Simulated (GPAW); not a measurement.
Records of electronic-structure calculations.

```xyz
4
Lattice="4.047 0.000 0.000 -2.023 3.505 0.000 0.000 0.000 16.100" Properties=species:S:1:pos:R:3 subject="How the form of the self-energy moves the gap of TlSe (GaSe-type monolayer)" method="DFT, LDA, plane waves, PAW (and 3 further levels or steps)" program="GPAW 26.7.0" settings_of_one_run="cutoff 450 eV, GPAW PAW setups 1.2.1 data release, 6×6×1 k-mesh, nbands 250" cost="4 runs, 6.4 min in all on 8 MPI ranks of Arm Neoverse N1, shared host (the runs of this entry)" notes="The structure was relaxed with LDA. Limits: no spin-orbit coupling. Bands and cutoff are finite, so the gap is not at the basis limit. The miss can reach some tenths of an eV and take either sign; the mesh is an error of its own." one_shot_hse06="1.477 eV" g0w0_extrapolated_in_the_cutoff="1.895 eV" one_shot_hartree_fock="5.287 eV" known_limits="not at the basis limit; no spin-orbit coupling"
Tl    0.000    2.336    9.439
Tl    0.000    2.336    6.661
Se    2.023    1.168   10.744
Se    2.023    1.168    5.356
```

[Paths, hosts, dates, memory and timing lines, banners, echoed tables and standing remarks are left out of the program output.]

[Logs are printed without paths, hosts, clocks, repeated set-up lines and the standing remarks that a program may print on its own settings, such as how far it seeks lower states.]

[Runs of the session that timed out or met a known fault of the program may be left out.]

[Hosts, paths, dates, database ids (printed as entryN), source tags and the programs' standing remarks are cut or masked in the printed files.]
